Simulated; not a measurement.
# From PBE to G0W0: InTe (GaSe-type monolayer)

Wanted: the fundamental gap of InTe (GaSe-type monolayer) with a many-body correction, and what it costs.

Calculated with an electronic-structure code; PBE, then G0W0 on it, plane waves, PAW.

## (1) Set-up

The cell holds 4 atoms: 2 In and 2 Te. Cell: a = 4.378 Å, b = 4.378 Å, c = 37.500 Å, α = 90.0°, β = 90.0°, γ = 120.0°. Vacuum lies along c.

The start is a generated structure, not a measured one. Spin-orbit coupling is left out unless a step names it. The Coulomb interaction is cut off across the vacuum.

## (2) Relaxation

Gaps follow bond lengths, so the structure is brought to rest first.

This step: DFT, PBE, plane waves, PAW; PAW set soft_1.

input.yaml reads:

```yaml
crystal:
  lattice:
    - [4.378496, 0.0, 0.0]
    - [-2.189248, 3.7918887664, 0.0]
    - [0.0, 0.0, 37.5]
  atoms:
    - { symbol: In, position: [0.3333333333, 0.6666666667, 0.5378666666] }
    - { symbol: In, position: [0.3333333333, 0.6666666667, 0.4621333334] }
    - { symbol: Te, position: [0.6666666667, 0.3333333333, 0.5689041067] }
    - { symbol: Te, position: [0.6666666667, 0.3333333333, 0.4310958933] }
  periodic: [true, true, false]
kpoints:
  mp_grid: { grid: [6, 6, 1] }
hamiltonian:
  xc: pbe
  pseudopotentials: { kind: paw, paw: { folder: soft_1 } }
scf:
  occupations: { method: fermi_dirac, width: 0.02 }
relax:
  f_tol: 0.01
  max_steps: 100
  cell: {}
```

Launch:

```bash
$ dft run input.yaml --threads 3 --pin off --max-ram 92160MiB --backend cuda --events-out ev --progress --plain --runs-dir out --devices 1 --max-vram 13GiB
```

Numbers of over 12 decimals in the logs are rounded to 6 here.

What it wrote:

```text
GPUs: using 1 of 1 available (devices: 1).
Engine: dft, x86_64-unknown-linux-gnu
Pseudopotentials: kind: paw
Pseudopotential: In, paw, valence charge 13, recommended cutoff 420 eV (normal), soft_1/In.paw
Pseudopotential: Te, paw, valence charge 16, recommended cutoff 420 eV (normal), soft_1/Te.paw
Functional definition: PBE
  parameter kappa = 0.804
  parameter beta = 0.066725
  exchange = pbe_x(kappa = kappa, mu = beta*pi^2/3)
  correlation = pbe_c(beta = beta)
device memory: the entry about to start is reckoned to put 4.6 GiB on a device that reports 55.1 GiB free (of which the cap on the GPU budget leaves the run 13.0 GiB)
GPU FFT provider: cuFFT
GPU libraries: cuBLAS 13.8.2, cuFFT 12.4.0, cuSOLVER 12.3.4
Crystal: 4 atoms, lattice volume = 622.604 Å³
Basis set: ecut = 420 eV, 12251 PW (Γ), exchange–correlation on 60×60×512 points (8 copies of the dense FFT grid, shifted against one another)
Bands: 35, of which v1, the nominal top of the filled ones, is band 29 counted from 1 (28 counted from 0)
Symmetry: 12 space group operations
Space group: P-6m2 (ITA 187), of the structure as read, at distance tolerance 8.5e-5 Å
k-points: 7 of 36 (time reversal used)
Non-local potential: In, projectors of the file, l = 0: 2, l = 1: 2, l = 2: 2, l = 3: 1
Non-local potential: Te, projectors of the file, l = 0: 2, l = 1: 2, l = 2: 2, l = 3: 1
PAW form: soft (Blöchl's): semilocal exchange-correlation on the pseudo side does not see the compensation charge
PAW one-centre angular grid: In, 590 points (default); XC on 64 Gauss nodes
PAW one-centre angular grid: Te, 590 points (default); XC on 64 Gauss nodes
Initial density: superposition of atomic densities (neutral atoms: chi_scale 0, normalization atom)
Initial wavefunctions: pseudopotential atomic-orbital guess
GPU buffer pool allocated for 230400 grid points (all kernels)
GPU transforms: local potential and band sums: pruned to the plane-wave sphere, on 30×30×250
Functional: x = pbe(κ = 0.804, μ = 0.219515), c = pbe(β = 0.066725)
iter 1 solved again at ethr=1.54e-3 eV; its pass at ethr=3.10e-3 eV (dr2=8.93e-1 eV) is discarded
SCF iter   1: F=—  HF=-25157.212285 eV  |F-HF|=—  |Δ(HF+E_count)|=         —  Δρ=1.02e-2  dr2=8.95e-1  ethr=1.54e-3  ⟨swp⟩=1.0  Hψ=1864  notcnv=0
preconditioner: auto → Resta (q_TF=auto, 1.837 Å⁻¹)  ε∞=1.5  [insulator: Δε(μ)=0.928 eV  Ē_g=13.083 eV  σ=0.020 eV  W_gap=1.00  n_scr=74 (ndim 8)  ℏωp=9.2 eV  f_vac=0.749  D(μ)=0.00/eV (n_scr^D=0)  ε∞_Penn≈1.5  vacuum switching on, ρ_ref=1.2e-2 e/Å³]
SCF iter   2: F=—  HF=-25157.043831 eV  |F-HF|=—  |Δ(HF+E_count)|=   1.68e-1  Δρ=5.37e-3  dr2=1.55e-1  ethr=1.54e-3  ⟨swp⟩=3.9  Hψ=481  notcnv=0
SCF iter   3: F=—  HF=-25157.051257 eV  |F-HF|=—  |Δ(HF+E_count)|=   7.43e-3  Δρ=2.18e-3  dr2=8.97e-2  ethr=2.67e-4  ⟨swp⟩=4.6  Hψ=613  notcnv=0  defer=4
SCF iter   4: F=—  HF=-25157.039776 eV  |F-HF|=—  |Δ(HF+E_count)|=   1.15e-2  Δρ=7.26e-4  dr2=1.12e-2  ethr=1.55e-4  ⟨swp⟩=4.7  Hψ=505  notcnv=0  defer=7
SCF iter   5: F=—  HF=-25157.038605 eV  |F-HF|=—  |Δ(HF+E_count)|=   1.17e-3  Δρ=2.32e-4  dr2=2.10e-4  ethr=1.93e-5  ⟨swp⟩=3.9  Hψ=484  notcnv=0  defer=7
SCF iter   6: F=—  HF=-25157.038600 eV  |F-HF|=—  |Δ(HF+E_count)|=   5.03e-6  Δρ=7.56e-5  dr2=2.86e-5  ethr=3.62e-7  ⟨swp⟩=3.1  Hψ=521  notcnv=0  defer=7
SCF iter   7: F=—  HF=-25157.038827 eV  |F-HF|=—  |Δ(HF+E_count)|=   2.27e-4  Δρ=2.43e-5  dr2=2.86e-6  ethr=4.93e-8  ⟨swp⟩=2.7  Hψ=513  notcnv=0  defer=7
SCF iter   8: F=—  HF=-25157.038828 eV  |F-HF|=—  |Δ(HF+E_count)|=   9.64e-7  Δρ=7.36e-6  dr2=2.44e-7  ethr=4.92e-9  ⟨swp⟩=2.9  Hψ=477  notcnv=0  defer=7
SCF iter   9: F=-25157.038828 eV  HF=-25157.038828 eV  |F-HF|=1.19e-8  |Δ(HF+E_count)|=   2.40e-8  Δρ=2.10e-6  dr2=2.37e-8  ethr=1.72e-10  ⟨swp⟩=6.9  Hψ=1112  notcnv=0
SCF 1 converged in 9 iterations: F = -25157.038828 eV  dr2 = 2.37e-8
  greatest PAW one-centre occupation: 0.998 electrons in one spin orbital (limit 2), on the Te atom at site 3 (counted from 0), in its partial waves of l = 2
relax step   1: F+E_penalty+E_count = -25157.03882833 eV  Δ(F+E_penalty+E_count) = +0.000e0 eV  max|allowed force component| = 1.136e0 eV/Å  Δτ_max = 0.0000 Å  P = +3.300 N/m  Ω = 622.604 Å³  fix = [c, alpha, beta]  reactions: c +0.000 N/m  (9 SCF iters, dr2 threshold 1.00e-7 eV, accepted)
[...]
relax step   2: F+E_penalty+E_count = -25157.17178161 eV  Δ(F+E_penalty+E_count) = -1.330e-1 eV  max|allowed force component| = 1.463e0 eV/Å  Δτ_max = 0.1947 Å  P = -1.104 N/m  Ω = 629.022 Å³  energy of the carried Pulay correction = -2.065e-4 eV  fix = [c, alpha, beta]  reactions: c -0.000 N/m  (7 SCF iters, dr2 threshold 4.00e-7 eV, accepted)
[...]
relax step   3: F+E_penalty+E_count = -25157.28972559 eV  Δ(F+E_penalty+E_count) = -1.179e-1 eV  max|allowed force component| = 3.119e-2 eV/Å  Δτ_max = 0.0927 Å  P = -0.099 N/m  Ω = 626.801 Å³  energy of the carried Pulay correction = -1.354e-4 eV  fix = [c, alpha, beta]  reactions: c -0.000 N/m  (6 SCF iters, dr2 threshold 4.00e-7 eV, accepted)
[...]
relax step   4: F+E_penalty+E_count = -25157.29004207 eV  Δ(F+E_penalty+E_count) = -3.165e-4 eV  max|allowed force component| = 1.208e-2 eV/Å  Δτ_max = 0.0042 Å  P = -0.048 N/m  Ω = 626.072 Å³  energy of the carried Pulay correction = -1.120e-4 eV  fix = [c, alpha, beta]  reactions: c -0.000 N/m  (5 SCF iters, dr2 threshold 6.08e-8 eV, accepted)
[...]
relax step   5: F+E_penalty+E_count = -25157.29013159 eV  Δ(F+E_penalty+E_count) = -8.952e-5 eV  max|allowed force component| = 2.402e-3 eV/Å  Δτ_max = 0.0018 Å  P = -0.013 N/m  Ω = 625.203 Å³  energy of the carried Pulay correction = -8.404e-5 eV  fix = [c, alpha, beta]  reactions: c -0.000 N/m  (5 SCF iters, dr2 threshold 9.13e-9 eV, accepted)
[...]
relax step   6: F+E_penalty+E_count = -25157.29020833 eV  Δ(F+E_penalty+E_count) = -7.673e-5 eV  max|allowed force component| = 2.384e-3 eV/Å  Δτ_max = 0.0000 Å  P = -0.013 N/m  Ω = 625.203 Å³  fix = [c, alpha, beta]  reactions: c -0.000 N/m  stress off target by 1.34e-2 N/m on what of the cell is left free  SCF on the basis re-selected at this cell (its energy is not comparable with the rows above)  (7 SCF iters)
basis re-selected at this cell: Δ(F+E_penalty+E_count) = -7.673e-5 eV, ΔP = -0.001 N/m vs the last step (what re-selecting the basis moved, of the pressure what is left beyond the Pulay correction that the steps carried, after the strain that the cell walked since its last selection, with what the two solves' SCF thresholds leave and, on support functions, any second-order correction that the steps lacked; it is no m [...]
SCF converged after 7 iterations
Free energy (F): -25157.290208 eV
Harris-Foulkes:  -25157.290208 eV  (|F-HF|=8.01e-9)
Internal energy: -25157.290208 eV  (E = F + TS)
E sigma→0 (E₀):  -25157.290208 eV
Fermi energy:    -4.737097 eV
--- Per-component energies (eV) ---
  E_band       = -1385.552951
  E_kinetic    = 778.200841
  E_local      = -128487.162371  (includes V_loc(G=0)·N_el)
  E_nonlocal   = 786.186094
  E_hartree    = 63632.440298
  E_xc         = -528.672742
  E_vxc        = -379.593705  (∫ρ·V_xc dr)
  E_paw        = -17761.914404  (= ΣΔE_a)
  E_vpaw       = -1348.064984  (= ΣTr[D̂ρ^β])
  E_aug_tail   = 0.000497  (compensation charges beyond the density's cutoff)
  E_ewald      = 56423.631578
  E_smearing   = -0.000000  (= −TS)
  E_closure    = -0.000000  (closes the sum)
  Σ components = -25157.290208   (vs F -25157.290208, Δ=0.00e0)
--- Forces (eV/Å), atoms counted from 1 ---
  atom   1  In     0.00000000    -0.00000000     0.00238407
  atom   2  In     0.00000000    -0.00000000    -0.00238407
  atom   3  Te    -0.00000000     0.00000000     0.00000433
  atom   4  Te    -0.00000000     0.00000000    -0.00000433
  max |Σ_I F_I| component: 8.10e-17 eV/Å
--- 2D stress c σ (N/m, compression-positive) ---
       -0.013399       0.000000      -0.000000
        0.000000      -0.013399      -0.000000
       -0.000000      -0.000000      -0.000000
  P = ½ c Tr σ = -0.0134 N/m
--- Band table (eV; the first three rows and the last of 7) ---
  k-point 0: bands = [... 25 lower, -5.8436, -5.7345, -5.7345, -5.4569, -4.0775, -3.1982, -1.6681 (-1.6681°), -1.6681 (-1.6681°), ... 2 higher]
  k-point 1: bands = [... 25 lower, -6.7291, -6.1620, -6.0152, -5.4335, -3.2798, -2.7545, -1.7344, -1.3534 (-1.3534°), ... 2 higher]
  k-point 2: bands = [... 25 lower, -6.9599, -6.6648, -6.4718, -5.9039, -3.5349, -3.2812, -1.4542, -1.3724, ... 2 higher]
  k-point 6: bands = [... 25 lower, -7.9627, -7.0149, -6.7006, -6.5221, -3.1262, -3.0667, -1.5542, -0.9351, ... 2 higher]
  ° read free of the cell's end (the report's vacuum.weakly_bound_levels)
--- Relaxed structure (5 steps of the walk, 5 accepted, 1 SCFs on fresh bases) ---
  F+E_penalty+E_count = -25157.29020833 eV   max|allowed force component| = 2.384e-3 eV/Å   (the final SCF, on the basis selected at the relaxed cell)
  cell:  # Å, volume = 625.2027 Å³
    - [4.387625, 0, 0]
    - [-2.193812, 3.799795, 0]
    - [0, 0, 37.5]
  atoms:
    - { symbol: In, position: [0.333333, 0.666667, 0.537628] }
    - { symbol: In, position: [0.333333, 0.666667, 0.462372] }
    - { symbol: Te, position: [0.666667, 0.333333, 0.574442] }
    - { symbol: Te, position: [0.666667, 0.333333, 0.425558] }
```

The job ended after 14 s (1 × NVIDIA H100 80GB HBM3 (shared by 6 runs) with 3 threads of AMD EPYC 7R13 (Zen 3), shared host; peak memory 1.1 GiB; 13 s of CPU time).

Relaxation path:

| step | energy less that of the first step (eV) | largest force component (eV/Å) | volume (Å³) |
| --- | --- | --- | --- |
| 1 | 0.0000 | 1.1362 | 622.60 |
| 2 | -0.1330 | 1.4627 | 629.02 |
| 3 | -0.2509 | 0.0312 | 626.80 |
| 4 | -0.2512 | 0.0121 | 626.07 |
| 5 | -0.2513 | 0.0024 | 625.20 |
| 6* | -0.2514 | 0.0024 | 625.20 |

Relaxation steps marked * repeat the geometry before them on a plane-wave basis chosen anew for their cell, so energy and pressure can jump there.

The run keeps the 12 symmetry operations that it works with, so distortions that break them were not tested.

| cell as run | before | after | change |
| --- | --- | --- | --- |
| a (Å) | 4.378 | 4.388 | +0.2 % |
| b (Å) | 4.378 | 4.388 | +0.2 % |

The atoms that moved most (Å, along periodic axes as changes of fractional coordinates times the final cell, across vacuum about the mean position):

| atom | dx | dy | dz | length |
| --- | --- | --- | --- | --- |
| Te3 | 0.000 | 0.000 | 0.208 | 0.208 |
| Te4 | 0.000 | 0.000 | -0.208 | 0.208 |
| In1 | 0.000 | 0.000 | -0.009 | 0.009 |
| In2 | 0.000 | 0.000 | 0.009 | 0.009 |

## (3) The PBE band structure

The cheap functional maps the bands first; the places of the edges decide which points the dearer methods must see.

The cell differs from the one that the last finished run ended in (c 37.500 → 34.400 Å).

input.yaml reads:

```yaml
crystal:
  lattice:
    - [4.387624837, 0.0, 0.0]
    - [-2.1938124185, 3.7997945711, 0.0]
    - [0.0, 0.0, 34.4]
  atoms:
    - { symbol: In, position: [0.3333333333, 0.6666666667, 0.541019175] }
    - { symbol: In, position: [0.3333333333, 0.6666666667, 0.458980825] }
    - { symbol: Te, position: [0.6666666667, 0.3333333333, 0.5811509053] }
    - { symbol: Te, position: [0.6666666667, 0.3333333333, 0.4188490947] }
  periodic: [true, true, false]
kpoints:
  mp_grid: { grid: [6, 6, 1] }
  band_path:
    path:
      - [0, 0, 0]
      - [0.5, 0, 0]
      - [0.3333333333333, 0.3333333333333, 0]
      - [0, 0, 0]
    npoints: 10
hamiltonian:
  xc: pbe
  pseudopotentials: { kind: paw, paw: { folder: soft_1 } }
scf:
  occupations: { method: fermi_dirac, width: 0.02 }
  n_extra_bands: 5
output:
  eigenvalues: true
  forces: true
  stress: true
  write_density: true
  write_potential: true
  elf: true
  volumetric_format: npy
```

What it wrote:

```text
[...]
GPUs: using 1 of 1 available (devices: 1).
[...]
GPU FFT provider: cuFFT
GPU libraries: cuBLAS 13.8.2, cuFFT 12.4.0, cuSOLVER 12.3.4
Crystal: 4 atoms, lattice volume = 573.519 Å³
Basis set: ecut = 420 eV, 11293 PW (Γ), exchange–correlation on 60×60×480 points (8 copies of the dense FFT grid, shifted against one another)
Bands: 34, of which v1, the nominal top of the filled ones, is band 29 counted from 1 (28 counted from 0)
Symmetry: 12 space group operations
[...]
k-points: 7 of 36 (time reversal used)
[...]
GPU buffer pool allocated for 216000 grid points (all kernels)
[...]
SCF iter   9: F=-25157.290221 eV  HF=-25157.290221 eV  |F-HF|=4.52e-9  |Δ(HF+E_count)|=   1.52e-7  Δρ=1.24e-6  dr2=9.43e-9  ethr=1.72e-10  ⟨swp⟩=23.3  Hψ=2468  notcnv=0
SCF 1 converged in 9 iterations: F = -25157.290221 eV  dr2 = 9.43e-9
[...]
NSCF: frozen V_eff on 31 k-points
SCF converged after 9 iterations
Free energy (F): -25157.290221 eV
[...]
Internal energy: -25157.290221 eV  (E = F + TS)
E sigma→0 (E₀):  -25157.290221 eV
Fermi energy:    -4.737076 eV
[...]
--- Forces (eV/Å), atoms counted from 1 ---
  atom   1  In     0.00000000    -0.00000000     0.00239065
  atom   2  In     0.00000000    -0.00000000    -0.00239065
  atom   3  Te    -0.00000000     0.00000000    -0.00000997
  atom   4  Te    -0.00000000     0.00000000     0.00000997
  max |Σ_I F_I| component: 8.79e-17 eV/Å
--- 2D stress c σ (N/m, compression-positive) ---
       -0.013286       0.000000       0.000000
       -0.000000      -0.013286      -0.000000
        0.000000       0.000000       0.000000
  P = ½ c Tr σ = -0.0133 N/m
--- Band table (eV; the first three rows and the last of 7) ---
  k-point 0: bands = [... 25 lower, -5.8435, -5.7345, -5.7345, -5.4569, -4.0775, -3.1982, -1.6681, -1.6681, ... 1 higher]
  k-point 1: bands = [... 25 lower, -6.7291, -6.1620, -6.0152, -5.4335, -3.2797, -2.7545, -1.7344, -1.3534, ... 1 higher]
  k-point 2: bands = [... 25 lower, -6.9599, -6.6647, -6.4717, -5.9039, -3.5349, -3.2812, -1.4542, -1.3724, ... 1 higher]
  k-point 6: bands = [... 25 lower, -7.9626, -7.0149, -6.7006, -6.5221, -3.1262, -3.0667, -1.5542, -0.9350, ... 1 higher]
```

Run time: 13 s. Hardware: 1 × NVIDIA H100 80GB HBM3 (shared by 6 runs) with 3 threads; peak memory 1.1 GiB; 7.7 s of CPU time.

Numbers from this step:

| Item | Value |
| --- | --- |
| filled bands | 29 |
| gap | 1.325 eV |
| valence top at | k = (0.067, 0.067, 0.000) |
| conduction bottom at | Γ |
| least direct gap | 1.379 eV |
| cell height | 34.4 Å |
| thickness between outer atoms | 5.583 Å |
| ionisation potential (top face) | 5.403 eV |
| electron affinity (top face) | 4.077 eV |

The gap is indirect, with the least direct gap 0.05 eV higher.

Electronic bands along the path, in eV, zero at the top of the highest nominally filled band:

```csv
point,band 26,band 27,band 28,band 29,band 30,band 31,band 32,band 33
Γ,-0.44,-0.33,-0.33,-0.05,1.33,2.20,3.73,3.73
halfway,-1.59,-1.03,-0.85,-0.19,2.13,2.30,4.05,4.23
M,-1.47,-1.38,-1.26,-1.04,1.51,2.09,3.68,3.70
halfway,-2.06,-1.80,-1.20,-1.07,2.03,2.53,3.70,4.31
K,-2.56,-1.61,-1.30,-1.12,2.28,2.34,3.85,4.47
halfway,-1.56,-1.52,-1.31,-0.24,2.42,2.86,3.52,4.32
Γ,-0.44,-0.33,-0.33,-0.05,1.33,2.20,3.73,3.73
```

Valence density in the ca plane at fractional y = 0.333, with atoms of Te within 0.2 Å of it. It is the smooth field of the valence electrons, not physical close to the nuclei.

Ten steps, logarithmic in the rise over the least value, from '0' (0 e/Å³) to '9' (15 e/Å³), each cell a mean:
```
00000000000000000112222110000001122222100000
00000000000000000124543210000001123443210000
00000000000000001247874210000001236886310000
00000000000000001258996310000001237997421000
00000000000000001248985310000001237997320000
00000000000000001235663210000001134664210000
00000000000000000122332210000001122332110000
00000000000000000011121111000001111211000000
00000000000000000000111111000011111100000000
00000000000000000000001111100011111000000000
00000000000000000000011111100011111000000000
00000000000000000001111111000001111111000000
```
Columns run along c (16.0 Å, from fractional 0.21 to 0.67 of the cell), rows up along a (4.4 Å). Atoms in or near the plane, at fractional coordinates: Te at (0.58, 0.67), Te at (0.42, 0.67).

Electrostatic potential energy in the ca plane at fractional y = 0.333, with atoms of Te within 0.2 Å of it. With pseudopotentials it is smooth inside the atoms' cores, unlike the true potential.

Ten even steps from '0' (-35 eV) to '9' (0 eV), each cell a mean:
```
99999999999999999987678899999999887667899999
99999999999999999862014799999999873003799999
99999999999999999721520689999999830440489999
99999999999999999605980489999999722992289999
99999999999999999614960589999999821881289999
99999999999999999840002789999999850000689999
99999999999999999975447899999999886446899999
99999999999999999998888888999998888888999999
99999999999999999999998888899988888999999999
99999999999999999999998878899987788999999999
99999999999999999999998888899988888999999999
99999999999999999999888888999988888899999999
```
Columns run along c (16.0 Å, from fractional 0.21 to 0.67 of the cell; values clipped at the 3rd and 97th percentile), rows up along a (4.4 Å). Atoms in or near the plane, at fractional coordinates: Te at (0.58, 0.67), Te at (0.42, 0.67).

(Part 1 of 2 ends here.)

[Paths, hosts, dates, memory and timing lines, banners, echoed tables and standing remarks are left out of the program output.]

[Logs are printed without paths, hosts, clocks, repeated set-up lines and the standing remarks that a program may print on its own settings, such as how far it seeks lower states.]

[Runs of the session that timed out or met a known fault of the program may be left out.]

[Cells called generated may have been cut or substituted from an entry of the Crystallography Open Database or the Materials Project.]

[Hosts, paths, dates, database ids (printed as entryN), source tags and the programs' standing remarks are cut or masked in the printed files.]
